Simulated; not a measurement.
# Ag wire along [111], 19 atoms a period: bands by functional and under strain, part 2 of 3

Wanted: the relaxed geometry and the bands of the Ag wire along [111], 19 atoms a period.

DFT PBE, plane waves, PAW; relaxation of a wire's period (the session's first sound run).

So far. Step 2 (Relaxing the period): The cell's length comes to 6.944 Å with spin left out.

## Step 3: Bands of the perfect wire

This step: DFT PBE, plane waves, PAW; bands of a perfect wire.

At the relaxed period the bands are computed along the axis; those that cross an energy going forward count the channels that a perfect wire would open there.

input.yaml reads:

```yaml
crystal:
  lattice:
    - [14.136, 0.0, 0.0]
    - [0.0, 13.577, 0.0]
    - [0.0, 0.0, 6.9441238049]
  atoms:
    - { symbol: Ag, position: [0.34401422, 0.5, 0.0] }
    - { symbol: Ag, position: [0.446599596, 0.685823247, 0.998551112] }
    - { symbol: Ag, position: [0.25080147, 0.441919185, 0.333012817] }
    - { symbol: Ag, position: [0.349831101, 0.624573145, 0.327263966] }
    - { symbol: Ag, position: [0.448048463, 0.433012077, 0.336347719] }
    - { symbol: Ag, position: [0.551100464, 0.256415239, 0.338111111] }
    - { symbol: Ag, position: [0.553913385, 0.627605497, 0.329428145] }
    - { symbol: Ag, position: [0.654949625, 0.438225318, 0.340671369] }
    - { symbol: Ag, position: [0.25080147, 0.558080815, 0.666987183] }
    - { symbol: Ag, position: [0.349831101, 0.375426855, 0.672736034] }
    - { symbol: Ag, position: [0.448048463, 0.566987923, 0.663652281] }
    - { symbol: Ag, position: [0.551100464, 0.743584761, 0.661888889] }
    - { symbol: Ag, position: [0.553913385, 0.372394503, 0.670571855] }
    - { symbol: Ag, position: [0.654949625, 0.561774682, 0.659328631] }
    - { symbol: Ag, position: [0.446599596, 0.314176753, 0.001448888] }
    - { symbol: Ag, position: [0.549852587, 0.5, 0.0] }
    - { symbol: Ag, position: [0.649170175, 0.315089245, 0.00774213] }
    - { symbol: Ag, position: [0.649170175, 0.684910755, 0.99225787] }
    - { symbol: Ag, position: [0.745563604, 0.5, 0.0] }
kpoints:
  mp_grid: { grid: [1, 1, 12] }
  band_path: { path: ["Γ", Z], npoints: 50 }
scf:
  occupations: { method: fermi_dirac, width: 0.05 }
hamiltonian:
  xc: pbe
output:
  dos: { e_range: [-5, 4] }
  write_potential: true
  write_density: true
  volumetric_format: npy
  elf: true
```

On the command line:

```
> dft run input.yaml --threads 8 --pin off --max-ram 16384MiB --backend cpu --events-out ev --progress --plain --runs-dir out
```

Numbers of over 12 decimals in the logs are rounded to 6 here.

The log of the run:

```text
[...]
Crystal: 19 atoms, lattice volume = 1332.747 Å³
Basis set: ecut = 420 eV, 26061 PW (Γ)
Bands: 217, of which v1, the nominal top of the filled ones, is band 181 counted from 1 (180 counted from 0)
Symmetry: 2 space group operations
[...]
k-points: 7 of 12
[...]
SCF iter   1: F=—  HF=-144210.034068 eV  |F-HF|=—  |Δ(HF+E_count)|=         —  Δρ=1.25e-3  dr2=5.14e-2  ethr=1.77e-3  ⟨swp⟩=7.3  Hψ=6045  notcnv=0  defer=119
[...]
SCF iter   8: F=-144210.054684 eV  HF=-144210.054684 eV  |F-HF|=6.46e-9  |Δ(HF+E_count)|=   4.95e-9  Δρ=1.52e-6  dr2=3.52e-8  ethr=2.77e-11  ⟨swp⟩=14.9  Hψ=6908  notcnv=0
SCF 1 converged in 8 iterations: F = -144210.054684 eV  dr2 = 3.52e-8
[...]
NSCF: frozen V_eff on 51 k-points
WARN: The output density's exchange-correlation potential varies sharply where the density is thin. Do not read a vacuum level from v_tot or v_xc, or from such a field of the output density. On a cell that repeats whose density bears no net charge and no dipole along the vacuum's axis use v_es (v_loc + v_h of the components); under efield.dipole_correction with no amplitude use v_es + v_field, which holds any externa [...]
SCF converged after 8 iterations
Free energy (F): -144210.054684 eV
[...]
Internal energy: -144210.012219 eV  (E = F + TS)
E sigma→0 (E₀):  -144210.033452 eV
Entropy (-TS):   -0.042465 eV (-2.235 meV/atom)
Fermi energy:    1.080289 eV
[...]
--- Band table (eV; the first three rows and the last of 7) ---
  k-point 0: bands = [... 177 lower, 0.1750, 0.2071, 1.2367, 1.4289, 1.5072, 1.6479, 1.8037, 1.8850, ... 32 higher]
  k-point 1: bands = [... 177 lower, 0.1699, 0.3493, 0.9282, 0.9859, 1.7566, 1.7905, 2.0426, 2.1191, ... 32 higher]
  k-point 2: bands = [... 177 lower, 0.1128, 0.4785, 0.6695, 0.9547, 1.6880, 1.8115, 2.2599, 2.3940, ... 32 higher]
  k-point 6: bands = [... 177 lower, 0.3410, 0.5579, 0.7559, 1.0201, 1.1824, 1.1927, 2.4090, 2.5943, ... 32 higher]
```

Elapsed: 4.9 min, on 8 threads of Arm Neoverse V1, shared host; peak memory 14 GiB; 39 min of CPU time.

The column dr2 measures how far the density is from self-consistency, as an energy; F and HF (Harris–Foulkes) agree once it is small.

Numbers from this step:

```
energy at zero smearing : -144210.0335 eV
band gap                : 0 eV
```

The electronic bands at the labelled points (eV, zero at the Fermi level; # counts the bands kept):

| point | #57 | #58 | #59 | #60 | #61 | #62 | #63 | #64 |
| --- | --- | --- | --- | --- | --- | --- | --- | --- |
| Γ | -0.91 | -0.87 | 0.16 | 0.35 | 0.43 | 0.57 | 0.72 | 0.80 |
| halfway | -0.95 | -0.79 | -0.43 | 0.36 | 0.46 | 0.68 | 0.98 | 1.27 |
| Z | -0.74 | -0.52 | -0.32 | -0.06 | 0.10 | 0.11 | 1.33 | 1.51 |

Electrostatic potential energy in the cb plane at fractional x = 0.550, with atoms of Ag within 0.2 Å of it. With pseudopotentials it is smooth inside the atoms' cores, unlike the true potential.

Ten even steps from '_' (-37 eV) to '@' (5 eV), each cell a mean:
```
@@@@@@@@@@@@@@@@@@@@@@@@@@@@@@@@@@@@@@
@@@@@@@@@@@@@@@@@@@@@@@@@@@@@@@@@@@@@@
@@@@@@@@@@@@@@@@@@@@@@@@@@@@@@@@@@@@@@
@@@@@@@@@@@@@@@@@@@@@@@@@@@@@@@@@@@@@@
@@@@@@@@@@@@@@@@@@@@%%**==++**%%@@@@@@
@@@@@@@@@@@@@@@@@@%%++..____::**@@@@@@
@@@@@@@@@@@@%%@@@@%%++..____::**@@@@@@
@@@@@@%%##==--==**%%%%**++++##%%@@@@@@
@@@@@@##--______--##@@@@@@@@@@@@@@@@@@
%%@@@@%%==..__..==%%@@@@@@@@@@@@@@@@%%
--++##%%%%##**##%%@@@@@@@@@@@@@@%%**==
____==%%@@@@@@@@@@@@@@@@@@@@@@@@##::__
__..++%%@@@@@@@@@@@@@@@@@@@@@@@@##--__
++##%%@@@@@@@@@@@@@@%%**====**%%%%##**
@@@@@@@@@@@@@@@@@@%%**..____..**%%@@@@
@@@@@@@@@@%%%%%%@@%%**::____::**%%@@@@
@@@@@@@@##==::--**%%%%##++++##%%@@@@@@
@@@@@@%%==______::##@@@@@@@@@@@@@@@@@@
@@@@@@%%++::__..==##@@@@@@@@@@@@@@@@@@
@@@@@@@@%%##**##%%@@@@@@@@@@@@@@@@@@@@
@@@@@@@@@@@@@@@@@@@@@@@@@@@@@@@@@@@@@@
@@@@@@@@@@@@@@@@@@@@@@@@@@@@@@@@@@@@@@
@@@@@@@@@@@@@@@@@@@@@@@@@@@@@@@@@@@@@@
@@@@@@@@@@@@@@@@@@@@@@@@@@@@@@@@@@@@@@
```
Columns run along c (6.9 Å; values clipped at the 3rd and 97th percentile), rows up along b (13.6 Å). Atoms in or near the plane, at fractional coordinates: Ag at (0.34, 0.26), Ag at (0.33, 0.63), Ag at (0.66, 0.74), Ag at (0.67, 0.37), Ag at (0.00, 0.50).

Valence density in the cb plane at fractional x = 0.550, with atoms of Ag within 0.2 Å of it. It is the smooth field of the valence electrons, not physical close to the nuclei.

Ten steps, logarithmic in the rise over the least value, from '_' (0 e/Å³) to '@' (18 e/Å³), each cell a mean:
```
______________________________________
______________________________________
______________________________________
________________________....__________
____________________::==++++--..______
__________________..==##@@@@##--..____
....____..........::==##@@@@**--......
........--++**++--::::--++++--........
......::**%%@@%%**::..................
......::++##%%%%++::..................
**++::..::--==--::................--++
@@%%++::..........____..........--**@@
@@##==::........................--**%%
==--::..............::==++++==::..::==
......__............==##@@@@##==......
............::::....--##@@@@##--......
........--++##**==::::--====--........
......::++%%@@@@**--......__________..
______..==##%%%%++::__________________
________..::----..____________________
______________________________________
______________________________________
______________________________________
______________________________________
```
Columns run along c (6.9 Å), rows up along b (13.6 Å). Atoms in or near the plane, at fractional coordinates: Ag at (0.34, 0.26), Ag at (0.33, 0.63), Ag at (0.66, 0.74), Ag at (0.67, 0.37), Ag at (0.00, 0.50).

ELF in the cb plane at fractional x = 0.550, with atoms of Ag within 0.2 Å of it. It is the smooth field of the valence electrons, not physical close to the nuclei.

Values, 13 rows by 16 columns, each cell a mean:
```
0.01 0.01 0.00 0.00 0.00 0.00 0.01 0.01 0.02 0.02 0.02 0.03 0.03 0.02 0.02 0.01
0.06 0.04 0.03 0.02 0.02 0.02 0.04 0.06 0.08 0.09 0.10 0.10 0.10 0.09 0.08 0.07
0.15 0.13 0.11 0.10 0.09 0.10 0.11 0.14 0.20 0.33 0.44 0.41 0.27 0.17 0.17 0.17
0.17 0.18 0.18 0.18 0.20 0.22 0.20 0.18 0.25 0.48 0.68 0.63 0.39 0.20 0.19 0.19
0.17 0.19 0.18 0.31 0.57 0.70 0.56 0.30 0.18 0.20 0.22 0.20 0.17 0.15 0.15 0.16
0.33 0.26 0.18 0.21 0.35 0.42 0.35 0.22 0.17 0.17 0.16 0.15 0.15 0.15 0.21 0.31
0.72 0.52 0.26 0.17 0.17 0.16 0.15 0.15 0.15 0.15 0.16 0.17 0.17 0.19 0.40 0.65
0.25 0.20 0.15 0.14 0.15 0.16 0.17 0.18 0.20 0.35 0.52 0.50 0.33 0.19 0.19 0.24
0.16 0.16 0.16 0.17 0.23 0.27 0.25 0.20 0.21 0.39 0.59 0.58 0.38 0.20 0.19 0.18
0.18 0.20 0.19 0.29 0.56 0.74 0.63 0.37 0.19 0.17 0.18 0.18 0.16 0.17 0.18 0.17
0.15 0.16 0.15 0.18 0.28 0.34 0.31 0.21 0.14 0.11 0.08 0.07 0.07 0.09 0.11 0.12
0.05 0.06 0.07 0.08 0.08 0.08 0.08 0.07 0.06 0.04 0.02 0.01 0.01 0.02 0.03 0.04
0.01 0.01 0.01 0.02 0.02 0.02 0.01 0.01 0.01 0.00 0.00 0.00 0.00 0.00 0.00 0.00
```
Columns run along c (6.9 Å), rows up along b (13.6 Å). Atoms in or near the plane, at fractional coordinates: Ag at (0.34, 0.26), Ag at (0.33, 0.63), Ag at (0.66, 0.74), Ag at (0.67, 0.37), Ag at (0.00, 0.50).

Between Γ and Z the bands cross the Fermi level 4 times, so a perfect wire would conduct at least 4 G₀, with spin left out.

## Step 4: Levels at the same atoms, k-mesh 1×1×9

This step: DFT LDA, plane waves, PAW; bands of a perfect wire at the PBE geometry.

The atoms stay at the PBE geometry and the functional changes. At fixed atoms LDA and the gradient-corrected functionals usually give like bands; this run checks that. Against the first PBE run of this kind, the mesh along the wire has 9 points against 12.

input.yaml: that of step 3 with these lines changed.

```diff
@@ -26,3 +26,3 @@
 kpoints:
-  mp_grid: { grid: [1, 1, 12] }
+  mp_grid: { grid: [1, 1, 9] }
   band_path: { path: ["Γ", Z], npoints: 50 }
@@ -31,8 +31,2 @@
 hamiltonian:
-  xc: pbe
-output:
-  dos: { e_range: [-5, 4] }
-  write_potential: true
-  write_density: true
-  volumetric_format: npy
-  elf: true
+  xc: lda
```

The log of the run:

```text
[...]
Crystal: 19 atoms, lattice volume = 1332.747 Å³
Basis set: ecut = 420 eV, 26061 PW (Γ)
Bands: 217, of which v1, the nominal top of the filled ones, is band 181 counted from 1 (180 counted from 0)
Symmetry: 2 space group operations
[...]
k-points: 5 of 9
[...]
SCF iter   1: F=—  HF=-141688.701199 eV  |F-HF|=—  |Δ(HF+E_count)|=         —  Δρ=6.29e-3  dr2=5.19e-1  ethr=1.77e-3  ⟨swp⟩=7.4  Hψ=4374  notcnv=0  defer=77
[...]
SCF iter   9: F=-141688.571267 eV  HF=-141688.571267 eV  |F-HF|=5.53e-10  |Δ(HF+E_count)|=   3.09e-8  Δρ=9.90e-7  dr2=1.43e-8  ethr=2.77e-11  ⟨swp⟩=15.4  Hψ=4315  notcnv=0
SCF 1 converged in 9 iterations: F = -141688.571267 eV  dr2 = 1.43e-8
[...]
SCF converged after 9 iterations
Free energy (F): -141688.571267 eV
[...]
Internal energy: -141688.527305 eV  (E = F + TS)
E sigma→0 (E₀):  -141688.549286 eV
Entropy (-TS):   -0.043962 eV (-2.314 meV/atom)
Fermi energy:    0.699873 eV
[...]
--- Band table (eV; the first three rows and the last of 5) ---
  k-point 0: bands = [... 177 lower, -0.2367, -0.1950, 0.8046, 0.9989, 1.0797, 1.2275, 1.3894, 1.4698, ... 32 higher]
  k-point 1: bands = [... 177 lower, -0.2690, 0.0515, 0.3964, 0.4343, 1.3388, 1.3823, 1.7834, 1.8414, ... 32 higher]
  k-point 2: bands = [... 177 lower, -0.2748, -0.1026, 0.2320, 0.8962, 1.1308, 1.3731, 1.7266, 1.9783, ... 32 higher]
  k-point 4: bands = [... 177 lower, -0.1380, 0.1325, 0.3671, 0.5762, 0.7343, 0.9539, 1.9619, 2.1223, ... 32 higher]
```

Elapsed: 4.6 min, on 8 threads; peak memory 14 GiB; 37 min of CPU time.

This step gave:

- energy at zero smearing: -141688.5493 eV

Electronic bands along the path, in eV, zero at the Fermi level; # counts the bands kept:

| point | #58 | #59 | #60 | #61 | #62 | #63 | #64 | #65 |
| --- | --- | --- | --- | --- | --- | --- | --- | --- |
| Γ | -0.94 | -0.89 | 0.10 | 0.30 | 0.38 | 0.53 | 0.69 | 0.77 |
| halfway | -0.98 | -0.83 | -0.46 | 0.32 | 0.41 | 0.63 | 0.95 | 1.24 |
| Z | -0.78 | -0.57 | -0.36 | -0.10 | 0.07 | 0.08 | 1.30 | 1.48 |

Bands cross the Fermi level, as under PBE at the relaxed period.

## Step 5: Another level of theory, k-mesh 1×1×9

This step: DFT PBEsol, plane waves, PAW; bands of a perfect wire at the PBE geometry.

The atoms stay at the PBE geometry and the functional changes. At fixed atoms LDA and the gradient-corrected functionals usually give like bands; this run checks that. Against the first PBE run of this kind, the mesh along the wire has 9 points against 12.

input.yaml: that of step 4 with these lines changed.

```diff
@@ -31,2 +31,2 @@
 hamiltonian:
-  xc: lda
+  xc: pbesol
```

The log of the run:

```text
[...]
Crystal: 19 atoms, lattice volume = 1332.747 Å³
Basis set: ecut = 420 eV, 26061 PW (Γ)
Bands: 217, of which v1, the nominal top of the filled ones, is band 181 counted from 1 (180 counted from 0)
Symmetry: 2 space group operations
[...]
k-points: 5 of 9
[...]
--- Band table (eV; the first three rows and the last of 5) ---
  k-point 0: bands = [... 177 lower, 0.0466, 0.0901, 1.0898, 1.2843, 1.3667, 1.5098, 1.6853, 1.7652, ... 32 higher]
  k-point 1: bands = [... 177 lower, 0.0155, 0.3315, 0.6799, 0.7164, 1.6359, 1.6783, 2.0694, 2.1314, ... 32 higher]
  k-point 2: bands = [... 177 lower, 0.0090, 0.1831, 0.5174, 1.1731, 1.4237, 1.6711, 2.0192, 2.2705, ... 32 higher]
  k-point 4: bands = [... 177 lower, 0.1479, 0.4201, 0.6542, 0.8634, 1.0233, 1.2422, 2.2328, 2.4118, ... 32 higher]
[key lines of the parts left out:]
SCF converged after 9 iterations
Free energy (F): -142908.908583 eV
Fermi energy:    0.987851 eV
```

Elapsed: 4.6 min, on 8 threads; peak memory 14 GiB; 36 min of CPU time.

Electronic bands along the path, in eV, zero at the Fermi level; # counts the bands kept:

| point | #57 | #58 | #59 | #60 | #61 | #62 | #63 | #64 |
| --- | --- | --- | --- | --- | --- | --- | --- | --- |
| Γ | -0.94 | -0.90 | 0.10 | 0.30 | 0.38 | 0.52 | 0.70 | 0.78 |
| halfway | -0.99 | -0.83 | -0.46 | 0.32 | 0.40 | 0.64 | 0.96 | 1.23 |
| Z | -0.78 | -0.57 | -0.36 | -0.10 | 0.07 | 0.08 | 1.28 | 1.49 |

Bands cross the Fermi level, as under PBE at the relaxed period.

## Step 6: Levels at the same atoms, cutoff 500 eV, k-mesh 1×1×9

This step: DFT r2SCAN, plane waves, PAW; bands of a perfect wire at the PBE geometry.

The atoms stay at the PBE geometry and the functional changes. r2SCAN also reads the kinetic-energy density; it often gives larger moments and wider gaps than PBE, at a higher cost. Against the first PBE run of this kind, the cutoff is 500 eV against 420 and the mesh along the wire has 9 points against 12.

input.yaml: that of step 5 with these lines changed.

```diff
@@ -31,2 +31,2 @@
 hamiltonian:
-  xc: pbesol
+  xc: r2scan
```

The log of the run:

```text
[...]
Crystal: 19 atoms, lattice volume = 1332.747 Å³
Basis set: ecut = 500 eV, 33887 PW (Γ), exchange–correlation on 432×400×216 points (64 copies of the dense FFT grid, shifted against one another)
Bands: 217, of which v1, the nominal top of the filled ones, is band 181 counted from 1 (180 counted from 0)
Symmetry: 2 space group operations
[...]
k-points: 5 of 9
[...]
--- Band table (eV; the first three rows and the last of 5) ---
  k-point 0: bands = [... 177 lower, 0.1526, 0.1982, 1.2790, 1.4661, 1.5460, 1.6866, 1.8785, 1.9538, ... 32 higher]
  k-point 1: bands = [... 177 lower, 0.1276, 0.4834, 0.8266, 0.8671, 1.8278, 1.8706, 2.2801, 2.3524, ... 32 higher]
  k-point 2: bands = [... 177 lower, 0.1151, 0.3002, 0.6443, 1.3881, 1.6089, 1.8692, 2.2257, 2.4686, ... 32 higher]
  k-point 4: bands = [... 177 lower, 0.2758, 0.5645, 0.7981, 1.0060, 1.1930, 1.4112, 2.4583, 2.6387, ... 32 higher]
[key lines of the parts left out:]
SCF converged after 9 iterations
Free energy (F): -144462.332391 eV
Fermi energy:    1.155087 eV
```

Elapsed: 7 min, on 8 threads; peak memory 14 GiB; 56 min of CPU time.

Bands cross the Fermi level, as under PBE at the relaxed period.

## Step 7: With spin-orbit coupling, k-mesh 1×1×8

This step: DFT PBE, plane waves, fully relativistic PAW; bands of a perfect wire with spin-orbit coupling.

Spin-orbit coupling mixes the spins and splits bands that cross or touch without it, so it can open or close channels. Fully relativistic datasets take the place of the scalar ones. Against the first PBE run of this kind, the mesh along the wire has 8 points against 12.

input.yaml: that of step 6 with these lines changed.

```diff
@@ -26,3 +26,3 @@
 kpoints:
-  mp_grid: { grid: [1, 1, 9] }
+  mp_grid: { grid: [1, 1, 8] }
   band_path: { path: ["Γ", Z], npoints: 50 }
@@ -31,2 +31,6 @@
 hamiltonian:
-  xc: r2scan
+  xc: pbe
+  pseudopotentials: { kind: paw_fr }
+magnetization:
+  noncollinear: true
+  spin_orbit: true
```

The log of the run:

```text
[...]
non-collinear run that drives no moment, with spin-orbit: no starting moment large enough to seed its density (crystal.atoms[].spin), no starting occupations that ask for one, no magnetisation constraint and no magnetic field, so the semilocal B_xc is pinned to zero
Crystal: 19 atoms, lattice volume = 1332.747 Å³
Basis set: ecut = 420 eV, 26061 PW (Γ)
[...]
k-point 0: bands = [... 357 lower, 0.2036, 1.2209, 1.2209, 1.4134, 1.4134, 1.4970, 1.4970, 1.6352, ... 69 higher]
  k-point 1: bands = [... 357 lower, 0.5211, 0.7509, 0.7602, 0.7989, 0.8225, 1.7142, 1.7545, 1.7748, ... 69 higher]
  k-point 2: bands = [... 357 lower, 0.3128, 0.6363, 0.6418, 1.4315, 1.4423, 1.5202, 1.5236, 1.7355, ... 69 higher]
  k-point 4: bands = [... 357 lower, 0.5501, 0.7515, 0.7515, 1.0157, 1.0157, 1.1693, 1.1693, 1.1830, ... 69 higher]
[key lines of the parts left out:]
SCF converged after 10 iterations
Magnetization: |M| = 0.0000 μB,  M = (+0.0000, +0.0000, +0.0000) μB
Free energy (F): -144254.709030 eV
Fermi energy:    1.091031 eV
```

It took 56 min on 8 threads; peak memory 14 GiB.

This step gave:

```yaml
energy_at_zero_smearing: -144254.6937 eV
```

Bands cross the Fermi level, as under PBE at the relaxed period, with no moment.

[end of part 2 of 3]

[Logs are printed without paths, hosts, clocks, repeated set-up lines and the standing remarks that a program may print on its own settings, such as how far it seeks lower states.]

[Hosts, paths, dates, database ids (printed as entryN), source tags and the programs' standing remarks are cut or masked in the printed files.]
